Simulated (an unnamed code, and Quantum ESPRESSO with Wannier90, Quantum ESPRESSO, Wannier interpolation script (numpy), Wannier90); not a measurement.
# free-standing triangular W monolayer, spacing 2.74 A in the unnamed code and in Quantum ESPRESSO with Wannier90

The same cell of free-standing triangular W monolayer, spacing 2.74 A goes through two programs. Which numbers are robust?

Method: PBE, plane waves, spinors with spin–orbit coupling; Wannier interpolation, in the unnamed code, and Quantum ESPRESSO with Wannier90.

Report form: the programs' logs are mostly left out.

### 1. The structure

The cell holds 1 atom: 1 W. Its edges and angles: a = 2.740 Å, b = 2.740 Å, c = 14.000 Å, α = 90.0°, β = 90.0°, γ = 120.0°. model lattice. Vacuum lies along c.

 

### 2. The state with spin–orbit coupling, the unnamed code

Without spin–orbit coupling the anomalous Hall conductivity of a collinear magnet vanishes, so the run uses two-component states. It also sets the energy scale for the windows of the Wannier step. With the coupling on, the direction of the moments lowers the symmetry and decides which components may be finite. A path through the zone is solved too, as a test for the model.

Starting order: parallel moments, majority spin along (0.00, 0.00, 1.00).

input.yaml reads:

```yaml
crystal:
  lattice:
    - [2.74, 0.0, 0.0]
    - [-1.37, 2.37291, 0.0]
    - [0.0, 0.0, 14.0]
  atoms:
    - { symbol: W, position: [0.0, 0.0, 0.5], spin: 1.0, spin_axis: [0.0, 0.0, 1.0] }
kpoints:
  mp_grid: { grid: [9, 9, 1] }
  band_path:
    path:
      - [0.0, 0.0, 0.0]
      - [0.4999999689, 4.15e-08, 0.0]
      - [0.3333333126, 0.3333333955, 0.0]
      - [0.0, 0.0, 0.0]
    npoints: 15
scf:
  occupations: { method: fermi_dirac, width: 0.05 }
  n_extra_bands: 14
  max_iter: 120
hamiltonian:
  xc: pbe
  pseudopotentials: { kind: nc_fr }
magnetization:
  noncollinear: true
  spin_orbit: true
basis:
  ecutwfc: 810.0
output:
  write_bands: true
  eigenvalues: true
checkpoint:
  write: ck
```

The run is started by

```
dft run input.yaml --threads 2 --pin off --max-ram 6144MiB --backend cpu --events-out ev --progress --plain --runs-dir out
```

Wall time 37 s (2 threads of Arm Neoverse V2, shared host); peak memory 0.67 GiB.

Numbers from this step:

* Fermi energy: -0.4034 eV
* magnetization: 0 μB

The moments are lost.

The cutoff lies under the one recommended for these potentials, to save time; total energies need not be converged at it.

### 3. Overlaps and projections

The dense sums are done on a tight-binding model made from this coarse mesh. The frozen window covers the Fermi energy, where the model has to be best; the outer window reaches high to give the trial orbitals states to project on.

Trial orbitals: W 6s, W 6p and W 5d (18 spinor functions). The windows are counted from the Fermi energy of the run before: outer to 38.0 eV above it, frozen to 3.0 eV.

input.yaml, the sections that differ from step 2:

```yaml
kpoints:
  mp_grid: { grid: [9, 9, 1] }
checkpoint:
  read: ck
  post_process_only: true
output:
  wannier:
    kmesh: [6, 6, 1]
    projections:
      - { species: W, l: s, shell: 6 }
      - { species: W, l: p, shell: 6 }
      - { species: W, l: d, shell: 5 }
    seedname: w
    disentanglement: { window: [-7.21, 37.6], frozen_window: [-7.21, 2.6] }
# crystal, scf, hamiltonian, magnetization, basis: as in step 2
```

Run time: 1.9 min. Hardware: 2 threads; peak memory 1.1 GiB; 3.8 min of CPU time.

The run warns that some states missed the solver's threshold; the test on the path below shows whether that reached the model.

The run wrote the overlaps, projections and energies for the next step.

### 4. Berry-phase sums

The spin Berry curvature peaks sharply where spin–orbit coupling splits states near the Fermi energy, so the sum is repeated on finer meshes, and a temperature smooths the occupation step.

A script picks the subspace from the projections, lowers the spread by a short descent, and takes spin and orbital operators from the orthonormalised projections. Pairs of states closer than 0.02 eV are damped in the spin and orbital sums (the key broadening serves the optics alone). Meshes are rounded to multiples of the Wannier mesh, and the results are averaged over the point group, which imposes its zeros and equalities. The tops of the windows are set anew from the energies on the Wannier mesh. The key l_leaves_out drops the listed p shells from the orbital operator. The cell holds 14.0 Å along the normal, vacuum included. Logs give S/cm of that cell; tables and results give the sheet's conductance, and components with a current or field along the normal have no meaning. The axis is that of the majority spin, which the programs print as a positive magnetization.

berry.in reads:

```
seed = w
model = projections
fermi_energy = -0.40343
temperature = 300
threads = 2
electrons = 6
meshes = 66 66 1  150 150 1  222 222 1
reduce_mesh = true
outer_window = -7.21 37.36
frozen_window = -7.21 2.60
subspace_iterations = 15
spread_steps = 150
start = atomic
l_leaves_out = 2  # p shells of the metals
broadening = 0.05
bands_file = bands.tsv
path = 0 0 0  0.49999997 4.15e-08 0  0.33333331 0.3333334 0  0 0 0
check_window = 1.5
```

The run is started by

```
python berry.py berry.in
```

It took 8 s on 2 threads; peak memory 0.36 GiB.

The model follows the run's bands within 1.5 eV of the Fermi energy to 6.9 meV r.m.s. and 26 meV at worst, inside the 50 and 400 meV that were set as limits.

On the meshes from coarse to fine the spin Hall component z:xy at 300 K reads -1.058, -1.068 and -1.068 (hbar/e) e²/h. The last step changes it by under 1 %, so at the Fermi energy the sum has settled for this model.

T = 300 K, mesh [222, 222, 1]. The spin Hall conductivity, z:xy by shift of the Fermi energy, zero at the neutral filling:

shift of the Fermi energy (eV), spin Hall conductivity, z:xy ((hbar/e) e²/h) and a bar from the least value:
```
    -1.50       0.81 #########################
    -1.40       0.86 ##########################
    -1.35       0.93 ##########################
    -1.25       1.01 ###########################
    -1.20       0.77 #########################
    -1.10      -1.76 #######
    -1.00      -2.74 
    -0.95      -1.78 #######
    -0.85      -0.92 #############
    -0.75      -0.81 ##############
    -0.70      -0.89 #############
    -0.60      -1.16 ###########
    -0.55      -1.30 ##########
    -0.45      -1.43 #########
    -0.35      -1.47 #########
    -0.30      -1.43 #########
    -0.20      -1.29 ##########
    -0.10      -1.17 ###########
    -0.05      -1.12 ###########
     0.00      -1.07 ############
     0.05      -1.01 ############
     0.10      -0.96 #############
     0.20      -0.85 #############
     0.30      -0.73 ##############
     0.35      -0.62 ###############
     0.45      -0.23 ##################
     0.55       0.17 #####################
     0.60       0.41 ######################
     0.70       0.93 ##########################
     0.75       1.17 ############################
     0.85       1.49 ##############################
     0.95       1.46 ##############################
     1.00       1.32 #############################
     1.10       0.84 #########################
     1.20       0.09 ####################
     1.25      -0.36 #################
     1.35      -0.91 #############
     1.40      -0.92 #############
     1.50      -0.81 ##############
```

### 5. SCF on spinors, Quantum ESPRESSO

The second program starts from the same cell and the same pattern of moments (typed as fractions of the valence charge, somewhat larger).

Starting order: parallel moments, majority spin along (0.00, 0.00, 1.00).

scf.in reads:

```
&control
  calculation = 'scf', prefix = 'w', outdir = './tmp', pseudo_dir = './pseudo'
/
&system
  ibrav = 0, nat = 1, ntyp = 1
  ecutwfc = 63
  occupations = 'smearing', smearing = 'fd', degauss = 0.003675
  nbnd = 29
  noncolin = .true., lspinorb = .true.
  starting_magnetization(1) = 0.107, angle1(1) = 0.0000, angle2(1) = 0.0000
/
&electrons
  conv_thr = 1e-09, mixing_beta = 0.7, mixing_mode = 'TF', electron_maxstep = 100
/
CELL_PARAMETERS angstrom
 2.74000000 0.00000000 0.00000000
 -1.37000000 2.37291000 0.00000000
 0.00000000 0.00000000 14.00000000
ATOMIC_SPECIES
 W 1.0 W.upf
ATOMIC_POSITIONS crystal
 W 0.00000000 0.00000000 0.50000000
K_POINTS automatic
 9 9 1 0 0 0
```

The run is started by

```
OMP_NUM_THREADS=1 mpirun -n 2 pw.x -nk 2 -in scf.in > scf.out
```

This step gave:

- Fermi energy: -0.4036 eV
- magnetization: 0, 0, -0.01 μB
- absolute magnetization: 0.01 μB

The moments are lost.

### 6. Non-self-consistent run

This interface needs every point of a uniform mesh, without symmetry, and many empty states for the outer window.

nscf.in reads:

```
&control
  calculation = 'nscf', prefix = 'w', outdir = './tmp', pseudo_dir = './pseudo', verbosity = 'low'
/
&system
  ibrav = 0, nat = 1, ntyp = 1
  ecutwfc = 63
  occupations = 'smearing', smearing = 'fd', degauss = 0.003675
  nbnd = 89
  noncolin = .true., lspinorb = .true.
  starting_magnetization(1) = 0.107, angle1(1) = 0.0000, angle2(1) = 0.0000
  nosym = .true., noinv = .true.
/
&electrons
  conv_thr = 1e-09, mixing_beta = 0.7, mixing_mode = 'TF', electron_maxstep = 100, diago_full_acc = .true.
/
CELL_PARAMETERS angstrom
 2.74000000 0.00000000 0.00000000
 -1.37000000 2.37291000 0.00000000
 0.00000000 0.00000000 14.00000000
ATOMIC_SPECIES
 W 1.0 W.upf
ATOMIC_POSITIONS crystal
 W 0.00000000 0.00000000 0.50000000
K_POINTS crystal
36
 0.0000000000 0.0000000000 0.0000000000 0.02777778
 0.0000000000 0.1666666667 0.0000000000 0.02777778
 0.0000000000 0.3333333333 0.0000000000 0.02777778
 ... (the rest of the uniform mesh)
```

The run is started by

```
OMP_NUM_THREADS=1 mpirun -n 2 pw.x -nk 2 -in nscf.in > nscf.out
```

### 7. The interface to Wannier90

Overlaps between neighbouring points give spreads and the position operator; the spin matrices serve the spin current.

pw2wan.in reads:

```
&inputpp
  outdir = './tmp', prefix = 'w', seedname = 'w'
  write_mmn = .true., write_amn = .true., write_spn = .true., spn_formatted = .true.
/
```

The run is started by

```
OMP_NUM_THREADS=1 mpirun -n 2 pw2wannier90.x -in pw2wan.in > pw2wannier90.out
```

### 8. Wannier90

The subspace is chosen for smoothness across the zone with the frozen states kept; with no localisation steps the functions are the projections of the trial orbitals on that subspace.

w.win reads:

```
num_wann = 18
num_bands = 81
exclude_bands = 1-8
dis_win_max = 30.81
dis_froz_max = 2.6
dis_num_iter = 100
dis_conv_tol = 1e-7
dis_mix_ratio = 0.8
num_iter = 0
conv_tol = 1e-6
conv_window = 4
num_print_cycles = 50
guiding_centres = true
spinors = true
spn_formatted = true
write_u_matrices = true
begin projections
f=0.000000,0.000000,0.500000:s;p;d
end projections
begin unit_cell_cart
ang
 2.74000000 0.00000000 0.00000000
 -1.37000000 2.37291000 0.00000000
 0.00000000 0.00000000 14.00000000
end unit_cell_cart
begin atoms_frac
W 0.00000000 0.00000000 0.50000000
end atoms_frac
mp_grid = 6 6 1
begin kpoints
 0.0000000000 0.0000000000 0.0000000000
 0.0000000000 0.1666666667 0.0000000000
 0.0000000000 0.3333333333 0.0000000000
 ... (the rest of the uniform mesh)
end kpoints
```

The run is started by

```
OMP_NUM_THREADS=1 mpirun -n 2 wannier90.x w > wannier90.out
```

Wannier90's subspace iteration was stopped at its cap, which is common practice; the check of the interpolation is the first test of the model.

This step gave:

- gauge-invariant spread: 19.68 Å²
- diagonal spread: 0.001026 Å²
- off-diagonal spread: 13.17 Å²
- total spread: 32.85 Å²

Interpolated by postw90 (geninterp) along a path through the zone, the model misses the run's bands near the Fermi energy by 12 meV r.m.s. (47 meV at most).

### 9. Interpolation on dense meshes

The same sums are made on Wannier90's model.

A script takes Wannier90's subspace and gauge as they are, with no iterations of its own, and reads the exact spin matrices. Pairs of states closer than 0.02 eV are damped in the spin and orbital sums (the key broadening serves the optics alone). Meshes are rounded to multiples of the Wannier mesh, and the results are averaged over the point group, which imposes its zeros and equalities. The key l_leaves_out drops the listed p shells from the orbital operator. The cell holds 14.0 Å along the normal, vacuum included. Logs give S/cm of that cell; tables and results give the sheet's conductance, and components with a current or field along the normal have no meaning. The axis is that of the majority spin, which the programs print as a positive magnetization.

berry.in reads:

```
seed = w
model = wannier90
reduce_mesh = true
fermi_energy = -0.40359
temperature = 300
threads = 2
electrons = 6
meshes = 66 66 1  150 150 1  222 222 1
outer_window = -7.26 30.81
frozen_window = -7.26 2.6
l_leaves_out = 2  # p shells of the metals
broadening = 0.2
```

The run is started by

```
python berry.py berry.in
```

Wall time 4.4 s (2 threads); peak memory 0.2 GiB.

The model follows the run's bands within 1.5 eV of the Fermi energy to 12 meV r.m.s. and 47 meV at worst, inside the 50 and 400 meV that were set as limits.

On the meshes from coarse to fine the spin Hall component z:xy at 300 K reads -1.065, -1.064 and -1.064 (hbar/e) e²/h. The last step changes it by under 1 %, so at the Fermi energy the sum has settled for this model.

### 10. The two chains compared

Potentials: norm-conserving in the unnamed code, norm-conserving in Quantum ESPRESSO (the same PseudoDojo files). Cutoffs 810 and 857.2 eV, self-consistent meshes 9×9×1 and 9×9×1, smearing 0.05 and 0.05 eV.

```tsv
quantity	unnamed code	Quantum ESPRESSO
spin Hall conductivity ((hbar/e) e²/h)	-1.068	-1.064
miss along the path near the Fermi energy, r.m.s. (eV)	0.006883	0.0125
```

The runs together. The spin Hall conductivity by shift of the Fermi energy, zero at the neutral filling; values in (hbar/e) e²/h:

```tsv
shift of the Fermi energy (eV)	unnamed code	Quantum ESPRESSO
-1.50	0.813	0.864
-1.35	0.931	1.00
-1.20	0.769	0.742
-1.05	-3.10	-3.08
-0.95	-1.78	-1.89
-0.80	-0.807	-0.786
-0.65	-1.01	-0.958
-0.50	-1.39	-1.35
-0.35	-1.47	-1.45
-0.20	-1.29	-1.29
-0.05	-1.12	-1.11
0.00	-1.07	-1.06
0.05	-1.01	-1.01
0.20	-0.851	-0.858
0.35	-0.623	-0.628
0.50	-0.036	-0.074
0.65	0.672	0.634
0.80	1.36	1.37
0.95	1.46	1.51
1.05	1.11	1.12
1.20	0.086	0.078
1.35	-0.911	-0.828
1.50	-0.807	-0.803
```

### 11. A check by hand

The log gives -294.5 (ħ/e) × S/cm for a cell 14.00 Å high. A sheet's conductance is that value times the height: -294.5 S/cm × 14.00×10⁻⁸ cm = -4.123×10⁻⁵ S. One quantum is e²/h = 3.874×10⁻⁵ S, so the sheet carries -1.064 (ħ/e) × e²/h, whatever the vacuum.

### 12. Summary of results

- spin Hall conductivity, the unnamed code: -1.068 (hbar/e) e²/h
- spin Hall conductivity, Quantum ESPRESSO: -1.064 (hbar/e) e²/h

**Reading.** The spin Hall conductivities, -1.07 and -1.06, differ by 0.37 % of the larger. Over the scan the two curves (z:xy) lie furthest apart at a shift of -1.00 eV (-2.74 against -2.88), which is 4.7 % of the larger curve's peak. Both models are summed by one script on like meshes, so this tests the states and the Wannier functions, not the sum. The spin operators differ too: projected for the unnamed code, exact for Quantum ESPRESSO. Only the intrinsic part is computed; wherever there are carriers, scattering adds side-jump and skew parts of either sign. The typed moments were lost or fell under 0.15 μB, so the values are those of a state taken as non-magnetic. The atoms were not relaxed.

[Logs and program files are shortened in this print: banners, set-up blocks, solver, clock and traceback lines can be left out without a mark of their own.]

[Logs are printed without paths, hosts, clocks, repeated set-up lines and the standing remarks that a program may print on its own settings, such as how far it seeks lower states.]

[Hosts, paths, dates, database ids (printed as entryN), source tags and the programs' standing remarks are cut or masked in the printed files.]

[Where a cell is said to come from a database of computed structures, the database is the Materials Project.]

[Lattice constants of own cells that a recipe calls measured were typed without a cited source.]

[This study's Quantum ESPRESSO runs used version 7.5.]
